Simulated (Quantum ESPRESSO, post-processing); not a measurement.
# GaP/InP(110) interfaces, stepped through the in-plane cubic lattice constant, part 11 of 11

What law, if any, do the results for GaP/InP(110) interfaces follow against the in-plane cubic lattice constant?

Quantum ESPRESSO 7.5; plane-wave DFT, LDA, GBRV ultrasoft pseudopotentials.

So far. Step 23 (Relaxing cell and ions, 5.893 Å):  The last row is no step: it is a fresh SCF in the final cell with a new plane-wave basis, -3 meV from the row before.

## (25) Relaxing cell and ions, 5.893 Å

System of this step: InP, held at a = 5.893 Å in the (110) plane. The structure is orthorhombic, space group Imm2 (No. 44). Conventional cell: a = 4.130 Å, b = 4.167 Å, c = 5.893 Å, α = 90.00°, β = 90.00°, γ = 90.00°. Nearest to In lie 4 P at 2.54 to 2.55 Å. P has 4 In at 2.54 to 2.55 Å nearest. Farther neighbours are not listed.

The input, m7.relax.in:

```
&control
  prefix = 'm7.relax'
  outdir = './out'
  pseudo_dir = './pseudo'
  nstep = 70
  forc_conv_thr = 0.0004
  calculation = 'vc-relax'
/
&system
  ibrav = 0
  nat = 4
  ntyp = 2
  ecutwfc = 48
  ecutrho = 240
  occupations = 'smearing'
  smearing = 'fd'
  degauss = 0.002
/
&electrons
  conv_thr = 1e-09
  mixing_beta = 0.4
  electron_maxstep = 120
/
&ions
/
&cell
  cell_dofree = 'z'
  press_conv_thr = 0.4
/
ATOMIC_SPECIES
  In  114.8180  in_lda_v1.4.uspp.F.UPF
  P   30.9738  p_lda_v1.5.uspp.F.UPF
CELL_PARAMETERS angstrom
  5.89300000000000 0.00000000000000 0.00000000000000
  0.00000000000000 4.16698026153232 0.00000000000000
  0.00000000000000 0.00000000000000 4.12989413720469
ATOMIC_POSITIONS crystal
  In  0.000000000000 0.000000000000 0.000000000000
  P   0.250000000000 0.500000000000 0.000000000000
  In  0.500000000000 0.500000000000 0.500000000000
  P   0.750000000000 0.000000000000 0.500000000000
K_POINTS automatic
  3 4 4 0 0 0
```

Started as:

```sh
> OMP_NUM_THREADS=1 mpirun -n 4 pw.x -nk 2 -in m7.relax.in > m7.relax.out
```

Log:

```text
[banner, memory and clock lines left out]
Program PWSCF v.7.5 starts
[...]
Message from routine setup:
[...]
number of electrons       =        36.00
     number of Kohn-Sham states=           22
     kinetic-energy cutoff     =      48.0000  Ry
     charge density cutoff     =     240.0000  Ry
[...]
number of k points=    18  Fermi-Dirac smearing, width (Ry)=  0.0020
[...]
Dense  grid:    42967 G-vectors     FFT dimensions: (  60,  40,  40)
[...]
Starting wfcs are   26 randomized atomic wfcs
[...]
estimated scf accuracy    <       5.07426043 Ry
[...]
estimated scf accuracy    <       0.07622853 Ry
[...]
estimated scf accuracy    <       0.01655206 Ry
[...]
estimated scf accuracy    <       0.00183559 Ry
[...]
estimated scf accuracy    <       0.00076785 Ry
[...]
estimated scf accuracy    <       0.00045799 Ry
[...]
estimated scf accuracy    <       0.00005484 Ry
[...]
estimated scf accuracy    <       0.00000424 Ry
[...]
estimated scf accuracy    <       0.00000024 Ry
[...]
estimated scf accuracy    <       0.00000005 Ry
[...]
estimated scf accuracy    <       0.00000002 Ry
[...]
the Fermi energy is     6.8788 ev
!    total energy              =    -297.40690560 Ry
     estimated scf accuracy    <          2.8E-10 Ry
     smearing contrib. (-TS)   =      -0.00000142 Ry
     internal energy E=F+TS    =    -297.40690419 Ry
[...]
one-electron contribution =    -112.39628932 Ry
     hartree contribution      =      80.25279924 Ry
     xc contribution           =     -86.26635210 Ry
     ewald contribution        =    -178.99706201 Ry
     convergence has been achieved in  12 iterations
[...]
Total force =     0.005095     Total SCF correction =     0.000003
[...]
estimated scf accuracy    <       0.00000225 Ry
[...]
estimated scf accuracy    <       0.00000023 Ry
[...]
estimated scf accuracy    <       0.00000004 Ry
[...]
estimated scf accuracy    <          4.1E-09 Ry
[...]
the Fermi energy is     6.9086 ev
!    total energy              =    -297.40701030 Ry
     estimated scf accuracy    <          2.3E-10 Ry
     smearing contrib. (-TS)   =      -0.00000131 Ry
     internal energy E=F+TS    =    -297.40700900 Ry
[...]
one-electron contribution =    -112.22579926 Ry
     hartree contribution      =      80.19476007 Ry
     xc contribution           =     -86.27056050 Ry
     ewald contribution        =    -179.10540931 Ry
     convergence has been achieved in   5 iterations
[...]
Total force =     0.004561     Total SCF correction =     0.000038
[...]
WARNING: bfgs curvature condition failed, Theta= 0.968
[...]
estimated scf accuracy    <       0.00000269 Ry
[...]
estimated scf accuracy    <       0.00000029 Ry
[...]
estimated scf accuracy    <       0.00000005 Ry
[...]
estimated scf accuracy    <          5.4E-09 Ry
[...]
estimated scf accuracy    <          3.8E-10 Ry
[...]
estimated scf accuracy    <          3.5E-11 Ry
[...]
the Fermi energy is     6.9426 ev
!    total energy              =    -297.40710279 Ry
     estimated scf accuracy    <          5.5E-12 Ry
     smearing contrib. (-TS)   =      -0.00000124 Ry
     internal energy E=F+TS    =    -297.40710155 Ry
[...]
one-electron contribution =    -112.03720940 Ry
     hartree contribution      =      80.13046846 Ry
     xc contribution           =     -86.27516093 Ry
     ewald contribution        =    -179.22519968 Ry
     convergence has been achieved in   7 iterations
[...]
Total force =     0.003821     Total SCF correction =     0.000000
[...]
estimated scf accuracy    <       0.00000602 Ry
[...]
estimated scf accuracy    <       0.00000070 Ry
[...]
estimated scf accuracy    <       0.00000011 Ry
[...]
estimated scf accuracy    <       0.00000001 Ry
[...]
estimated scf accuracy    <          7.0E-10 Ry
[...]
estimated scf accuracy    <          7.5E-11 Ry
[...]
the Fermi energy is     6.9953 ev
!    total energy              =    -297.40719972 Ry
     estimated scf accuracy    <          4.9E-12 Ry
     smearing contrib. (-TS)   =      -0.00000123 Ry
     internal energy E=F+TS    =    -297.40719849 Ry
[...]
one-electron contribution =    -111.75230695 Ry
     hartree contribution      =      80.03324180 Ry
     xc contribution           =     -86.28205622 Ry
     ewald contribution        =    -179.40607713 Ry
     convergence has been achieved in   7 iterations
[...]
Total force =     0.002441     Total SCF correction =     0.000001
[...]
estimated scf accuracy    <       0.00000835 Ry
[...]
estimated scf accuracy    <       0.00000102 Ry
[...]
estimated scf accuracy    <       0.00000016 Ry
[...]
estimated scf accuracy    <       0.00000002 Ry
[...]
estimated scf accuracy    <          1.3E-09 Ry
[...]
estimated scf accuracy    <          1.1E-10 Ry
[...]
estimated scf accuracy    <          1.4E-11 Ry
[...]
the Fermi energy is     7.0587 ev
!    total energy              =    -297.40723913 Ry
     estimated scf accuracy    <          1.6E-12 Ry
     smearing contrib. (-TS)   =      -0.00000130 Ry
     internal energy E=F+TS    =    -297.40723783 Ry
[...]
one-electron contribution =    -111.41580323 Ry
     hartree contribution      =      79.91821248 Ry
     xc contribution           =     -86.29010053 Ry
     ewald contribution        =    -179.61954656 Ry
     convergence has been achieved in   8 iterations
[...]
Total force =     0.000471     Total SCF correction =     0.000001
[...]
number of electrons       =        36.00
     number of Kohn-Sham states=           22
     kinetic-energy cutoff     =      48.0000  Ry
     charge density cutoff     =     240.0000  Ry
[...]
number of k points=    18  Fermi-Dirac smearing, width (Ry)=  0.0020
[...]
Dense  grid:    42535 G-vectors     FFT dimensions: (  60,  40,  40)
[...]
Starting wfcs are   26 randomized atomic wfcs
[...]
estimated scf accuracy    <       5.43996413 Ry
[...]
estimated scf accuracy    <       0.08763763 Ry
[...]
estimated scf accuracy    <       0.01784452 Ry
[...]
estimated scf accuracy    <       0.00248412 Ry
[...]
estimated scf accuracy    <       0.00209935 Ry
[...]
estimated scf accuracy    <       0.00104473 Ry
[...]
estimated scf accuracy    <       0.00004146 Ry
[...]
estimated scf accuracy    <       0.00001743 Ry
[...]
estimated scf accuracy    <       0.00000302 Ry
[...]
estimated scf accuracy    <       0.00000009 Ry
[...]
estimated scf accuracy    <       0.00000017 Ry
[...]
estimated scf accuracy    <          5.0E-09 Ry
[...]
estimated scf accuracy    <          5.1E-09 Ry
[...]
estimated scf accuracy    <          8.2E-11 Ry
[...]
estimated scf accuracy    <          1.9E-11 Ry
[...]
estimated scf accuracy    <          1.1E-11 Ry
[...]
the Fermi energy is     7.0587 ev
!    total energy              =    -297.40712960 Ry
     estimated scf accuracy    <          2.6E-12 Ry
     smearing contrib. (-TS)   =      -0.00000130 Ry
     internal energy E=F+TS    =    -297.40712830 Ry
[...]
one-electron contribution =    -111.41559653 Ry
     hartree contribution      =      79.91808461 Ry
     xc contribution           =     -86.29006982 Ry
     ewald contribution        =    -179.61954656 Ry
     convergence has been achieved in  17 iterations
[...]
Total force =     0.000471     Total SCF correction =     0.000000
[...]
```

The job ended after 58 s (4 MPI ranks of Arm Neoverse V1, shared host; peak memory 0.39 GiB; 3.8 min of CPU time).

Relaxation path:

```tsv
step	energy less that of the first step (eV)	largest force (eV/Å)	volume (Å³)
1	0.0000	0.0655	101.41
2	-0.0014	0.0586	101.23
3	-0.0027	0.0491	101.03
4	-0.0040	0.0314	100.73
5	-0.0045	0.0061	100.37
6	-0.0030	0.0061	100.37
```

```tsv
cell as run	before	after	change
a (Å)	5.893	5.893	+0.0 %
b (Å)	4.167	4.167	+0.0 %
c (Å)	4.130	4.087	-1.0 %
volume (Å³/atom)	25.35	25.09	-1.0 %
```

The relaxed structure:

```xyz
4
Lattice="5.8930 0.0000 0.0000 0.0000 4.1670 0.0000 0.0000 0.0000 4.0874" Properties=species:S:1:pos:R:3 pbc="T T T"
In    0.0091    0.0000    0.0000
P     1.4642    2.0835    0.0000
In    2.9556    2.0835    2.0437
P     4.4107    0.0000    2.0437
```

 The last row is no step: it is a fresh SCF in the final cell with a new plane-wave basis, +1 meV from the row before.

Numbers from this step:

- free energy: -4046.4301 eV
- Fermi energy: 7.059 eV

## (26) Ground state, 5.893 Å

The input, m7.bulk.in:

```
&control
  prefix = 'm7.bulk'
  outdir = './out'
  pseudo_dir = './pseudo'
  calculation = 'scf'
  tprnfor = .true.
/
&system
  ibrav = 0
  nat = 4
  ntyp = 2
  ecutwfc = 40
  ecutrho = 200
  occupations = 'smearing'
  smearing = 'fd'
  degauss = 0.002
  nbnd = 22
/
&electrons
  conv_thr = 1e-09
  mixing_beta = 0.4
  electron_maxstep = 120
/
ATOMIC_SPECIES
  In  114.8180  in_lda_v1.4.uspp.F.UPF
  P   30.9738  p_lda_v1.5.uspp.F.UPF
CELL_PARAMETERS angstrom
  5.89300000000000 0.00000000000000 0.00000000000000
  0.00000000000000 4.16698026200000 0.00000000000000
  0.00000000000000 0.00000000000000 4.08744257900000
ATOMIC_POSITIONS crystal
  In  0.001540005900 0.000000000000 0.000000000000
  P   0.248459969300 0.500000000000 0.000000000000
  In  0.501540062100 0.500000000000 0.500000000000
  P   0.748459962700 0.000000000000 0.500000000000
K_POINTS automatic
  6 8 8 0 0 0
```

Started as:

```sh
> OMP_NUM_THREADS=1 mpirun -n 4 pw.x -nk 4 -in m7.bulk.in > m7.bulk.out
```

Log:

```text
[banner, memory and clock lines left out]
Program PWSCF v.7.5 starts
[...]
Message from routine setup:
[...]
number of electrons       =        36.00
     number of Kohn-Sham states=           22
     kinetic-energy cutoff     =      40.0000  Ry
     charge density cutoff     =     200.0000  Ry
[...]
number of k points=   100  Fermi-Dirac smearing, width (Ry)=  0.0020
[...]
Dense  grid:    32391 G-vectors     FFT dimensions: (  54,  36,  36)
[...]
Starting wfcs are   26 randomized atomic wfcs
[...]
estimated scf accuracy    <       5.08148027 Ry
[...]
estimated scf accuracy    <       0.07588366 Ry
[...]
estimated scf accuracy    <       0.01641298 Ry
[...]
estimated scf accuracy    <       0.00184616 Ry
[...]
estimated scf accuracy    <       0.00081090 Ry
[...]
estimated scf accuracy    <       0.00062400 Ry
[...]
estimated scf accuracy    <       0.00002982 Ry
[...]
estimated scf accuracy    <       0.00000883 Ry
[...]
estimated scf accuracy    <       0.00000188 Ry
[...]
estimated scf accuracy    <          9.9E-09 Ry
[...]
estimated scf accuracy    <       0.00000002 Ry
[...]
estimated scf accuracy    <          1.4E-09 Ry
[...]
the Fermi energy is     7.0483 ev
!    total energy              =    -297.40648751 Ry
     estimated scf accuracy    <          2.9E-10 Ry
     smearing contrib. (-TS)   =      -0.00000016 Ry
     internal energy E=F+TS    =    -297.40648735 Ry
[...]
one-electron contribution =    -111.40434345 Ry
     hartree contribution      =      79.90156527 Ry
     xc contribution           =     -86.28416261 Ry
     ewald contribution        =    -179.61954656 Ry
     convergence has been achieved in  13 iterations
[...]
Total force =     0.000380     Total SCF correction =     0.000008
[...]
```

Run time: 31 s. Hardware: 4 MPI ranks; peak memory 0.43 GiB; 2.1 min of CPU time.

Read from the output:

- free energy: -4046.4214 eV
- Fermi energy: 7.048 eV
- valence top, on the run's zero: 6.851 eV
- conduction bottom, on the run's zero: 7.238 eV
- gap by band count: 0.3872 eV

## (27) SCF with pw.x, 5.893 Å

System of this step: GaP/InP(110) superlattice, 6 + 6 layers, a = 5.893 Å in the plane. The cell holds 24 atoms: 6 Ga, 12 P and 6 In. Its edges and angles: a = 5.893 Å, b = 4.167 Å, c = 23.327 Å, α = 90.0°, β = 90.0°, γ = 90.0°. The structure's axis is c.

The input, m7.scf.in:

```
&control
  prefix = 'm7.scf'
  outdir = './out'
  pseudo_dir = './pseudo'
  calculation = 'scf'
  tprnfor = .true.
/
&system
  ibrav = 0
  nat = 24
  ntyp = 3
  ecutwfc = 40
  ecutrho = 200
  occupations = 'smearing'
  smearing = 'fd'
  degauss = 0.002
/
&electrons
  conv_thr = 1e-08
  mixing_beta = 0.4
  electron_maxstep = 160
  mixing_mode = 'TF'
  mixing_ndim = 12
/
ATOMIC_SPECIES
  Ga  69.7230  ga_lda_v1.4.uspp.F.UPF
  P   30.9738  p_lda_v1.5.uspp.F.UPF
  In  114.8180  in_lda_v1.4.uspp.F.UPF
CELL_PARAMETERS angstrom
  5.89300000000000 0.00000000000000 0.00000000000000
  0.00000000000000 4.16698026200000 0.00000000000000
  0.00000000000000 0.00000000000000 23.32743666300000
ATOMIC_POSITIONS crystal
  Ga  0.005024230900 0.000000000000 0.000000000000
  P   0.244975774800 0.500000000000 0.000000000000
  Ga  0.505024203000 0.500000000000 0.079056471041
  P   0.744975791300 0.000000000000 0.079056471041
  Ga  0.005024230900 0.000000000000 0.158112942081
  P   0.244975774800 0.500000000000 0.158112942081
  Ga  0.505024203000 0.500000000000 0.237169413122
  P   0.744975791300 0.000000000000 0.237169413122
  Ga  0.005024230900 0.000000000000 0.316225884162
  P   0.244975774800 0.500000000000 0.316225884162
  Ga  0.505024203000 0.500000000000 0.395282355203
  P   0.744975791300 0.000000000000 0.395282355203
  In  0.001540005900 0.000000000000 0.474338826244
  P   0.248459969300 0.500000000000 0.474338826244
  In  0.501540062100 0.500000000000 0.561949021870
  P   0.748459962700 0.000000000000 0.561949021870
  In  0.001540005900 0.000000000000 0.649559217496
  P   0.248459969300 0.500000000000 0.649559217496
  In  0.501540062100 0.500000000000 0.737169413122
  P   0.748459962700 0.000000000000 0.737169413122
  In  0.001540005900 0.000000000000 0.824779608748
  P   0.248459969300 0.500000000000 0.824779608748
  In  0.501540062100 0.500000000000 0.912389804374
  P   0.748459962700 0.000000000000 0.912389804374
K_POINTS automatic
  4 6 1 0 0 0
```

Started as:

```sh
> OMP_NUM_THREADS=1 mpirun -n 4 pw.x -nk 2 -in m7.scf.in > m7.scf.out
```

Log:

```text
[banner, memory and clock lines left out]
Program PWSCF v.7.5 starts
[...]
Message from routine setup:
[...]
number of electrons       =       252.00
     number of Kohn-Sham states=          151
     kinetic-energy cutoff     =      40.0000  Ry
     charge density cutoff     =     200.0000  Ry
[...]
number of k points=    12  Fermi-Dirac smearing, width (Ry)=  0.0020
[...]
Dense  grid:   184735 G-vectors     FFT dimensions: (  54,  36, 200)
[...]
Starting wfcs are  174 randomized atomic wfcs
[...]
negative rho (up, down):  4.898E-03 0.000E+00
[...]
estimated scf accuracy    <    9651.06706006 Ry
[...]
negative rho (up, down):  9.588E-02 0.000E+00
[...]
estimated scf accuracy    <    1811.99238819 Ry
[...]
negative rho (up, down):  3.519E-01 0.000E+00
[...]
estimated scf accuracy    <    2007.99452352 Ry
[...]
negative rho (up, down):  4.895E-01 0.000E+00
[...]
estimated scf accuracy    <    1353.68822952 Ry
[...]
negative rho (up, down):  3.188E-01 0.000E+00
[...]
estimated scf accuracy    <     211.97396975 Ry
[...]
negative rho (up, down):  6.230E-02 0.000E+00
[...]
estimated scf accuracy    <      73.60467939 Ry
[...]
negative rho (up, down):  2.083E-02 0.000E+00
[...]
estimated scf accuracy    <      15.89116920 Ry
[...]
negative rho (up, down):  8.662E-04 0.000E+00
[...]
estimated scf accuracy    <       8.39974630 Ry
[...]
negative rho (up, down):  2.096E-04 0.000E+00
[...]
estimated scf accuracy    <       2.49203593 Ry
[...]
estimated scf accuracy    <       1.03040531 Ry
[...]
estimated scf accuracy    <       0.17266559 Ry
[...]
estimated scf accuracy    <       0.08429431 Ry
[...]
estimated scf accuracy    <       0.02031473 Ry
[...]
estimated scf accuracy    <       0.00964756 Ry
[...]
estimated scf accuracy    <       0.00370324 Ry
[...]
estimated scf accuracy    <       0.00107205 Ry
[...]
estimated scf accuracy    <       0.00031260 Ry
[...]
estimated scf accuracy    <       0.00013102 Ry
[...]
estimated scf accuracy    <       0.00007805 Ry
[...]
estimated scf accuracy    <       0.00004284 Ry
[...]
estimated scf accuracy    <       0.00002337 Ry
[...]
estimated scf accuracy    <       0.00001253 Ry
[...]
estimated scf accuracy    <       0.00000543 Ry
[...]
estimated scf accuracy    <       0.00000258 Ry
[...]
estimated scf accuracy    <       0.00000078 Ry
[...]
estimated scf accuracy    <       0.00000027 Ry
[...]
estimated scf accuracy    <       0.00000009 Ry
[...]
estimated scf accuracy    <       0.00000004 Ry
[...]
estimated scf accuracy    <       0.00000001 Ry
[...]
the Fermi energy is     6.7974 ev
!    total energy              =   -3475.60990646 Ry
     estimated scf accuracy    <          5.3E-09 Ry
     smearing contrib. (-TS)   =      -0.00016263 Ry
     internal energy E=F+TS    =   -3475.60974383 Ry
[...]
one-electron contribution =   -3433.27480636 Ry
     hartree contribution      =    1830.98112457 Ry
     xc contribution           =    -580.22736152 Ry
     ewald contribution        =   -1293.08870052 Ry
     convergence has been achieved in  30 iterations
[...]
Total force =     0.093231     Total SCF correction =     0.000311
[...]
```

Wall time 14 min (4 MPI ranks); peak memory 1.7 GiB; 57 min of CPU time.

This step gave:

* free energy: -47288.0818 eV
* energy at zero smearing: -47288.0807 eV
* Fermi energy: 6.797 eV

## (28) The line-up

This step gave:

| Property | Result |
| --- | --- |
| mean potential in the stack, first crystal | 2.875 eV |
| valence top over the bulk's mean potential, first crystal | 3.915 eV |
| conduction bottom over the bulk's mean potential, first crystal | 3.963 eV |
| slope of the running mean in the stack, first crystal | -0.004427 eV/Å |
| period along the stack, first crystal | 3.688 Å |
| mean potential in the stack, second crystal | 2.153 eV |
| valence top over the bulk's mean potential, second crystal | 4.514 eV |
| conduction bottom over the bulk's mean potential, second crystal | 4.901 eV |
| slope of the running mean in the stack, second crystal | 0.003673 eV/Å |
| period along the stack, second crystal | 4.087 Å |

## (29) The series side by side

The series in one table:

```tsv
the in-plane cubic lattice constant	valence offset (eV)	conduction offset (eV)	gap of the second crystal on the mesh (eV)	period of the second crystal (Å)
5.371 Å	-	-	-0.307	4.43
5.445 Å	0.6608	-0.633	0.07641	4.373
5.52 Å	0.5202	-0.2883	0.3478	4.305
5.594 Å	0.3396	-0.09956	0.4839	4.255
5.669 Å	0.1669	0.004895	0.5447	4.208
5.744 Å	0.007317	0.1302	0.5683	4.163
5.818 Å	-0.1333	0.2483	0.5549	4.124
5.893 Å	-0.1235	0.2162	0.3872	4.087
```

## (30) A check by hand

For the member at 5.893: valence offset = (4.514 + 2.153) − (3.915 + 2.875) = -0.123 eV, each valence top over its crystal's mean potential plus that mean in the stack.

A least-squares line through the valence offset has a slope of -1.91 eV per unit of the series and misses single members by up to 0.099 eV.

## (31) Outcome

| Item | Value |
| --- | --- |
| valence offset, at 5.445 Å and at 5.893 Å | 0.66, -0.12 eV |
| conduction offset, at 5.445 Å and at 5.893 Å | -0.63, 0.22 eV |
| gap of the second crystal on the mesh, at 5.371 Å and at 5.893 Å | -0.31, 0.39 eV |
| period of the second crystal, at 5.371 Å and at 5.893 Å | 4.43, 4.09 Å |

In words: The series holds 8 members (LDA, GBRV ultrasoft). From 5.445 Å to 5.893 Å the valence offset goes from 0.66 to -0.12 eV, not quite steadily. From 5.445 Å to 5.893 Å the conduction offset goes from -0.63 to 0.22 eV by way of 0.25 at 5.818 Å. From 5.371 Å to 5.893 Å the gap of the second crystal on the mesh goes from -0.31 to 0.39 eV by way of 0.57 at 5.744 Å. From 5.371 Å to 5.893 Å the period of the second crystal falls from 4.43 to 4.09 Å. Offsets are left blank where the second crystal has no gap at this level, since edges by band count mean nothing there. Interfaces are abrupt and unrelaxed; gaps of this level are too small; no spin-orbit coupling; edges are those of the mesh; strain splits the edges.

[Logs are printed without paths, hosts, clocks, repeated set-up lines and the standing remarks that a program may print on its own settings, such as how far it seeks lower states.]

[Hosts, paths, dates, database ids (printed as entryN), source tags and the programs' standing remarks are cut or masked in the printed files.]

[Maps of the electrostatic potential energy from the unnamed code leave out the sawtooth potential of an applied field or a dipole correction, so their vacuum need not be flat; planar profiles and work functions include it.]
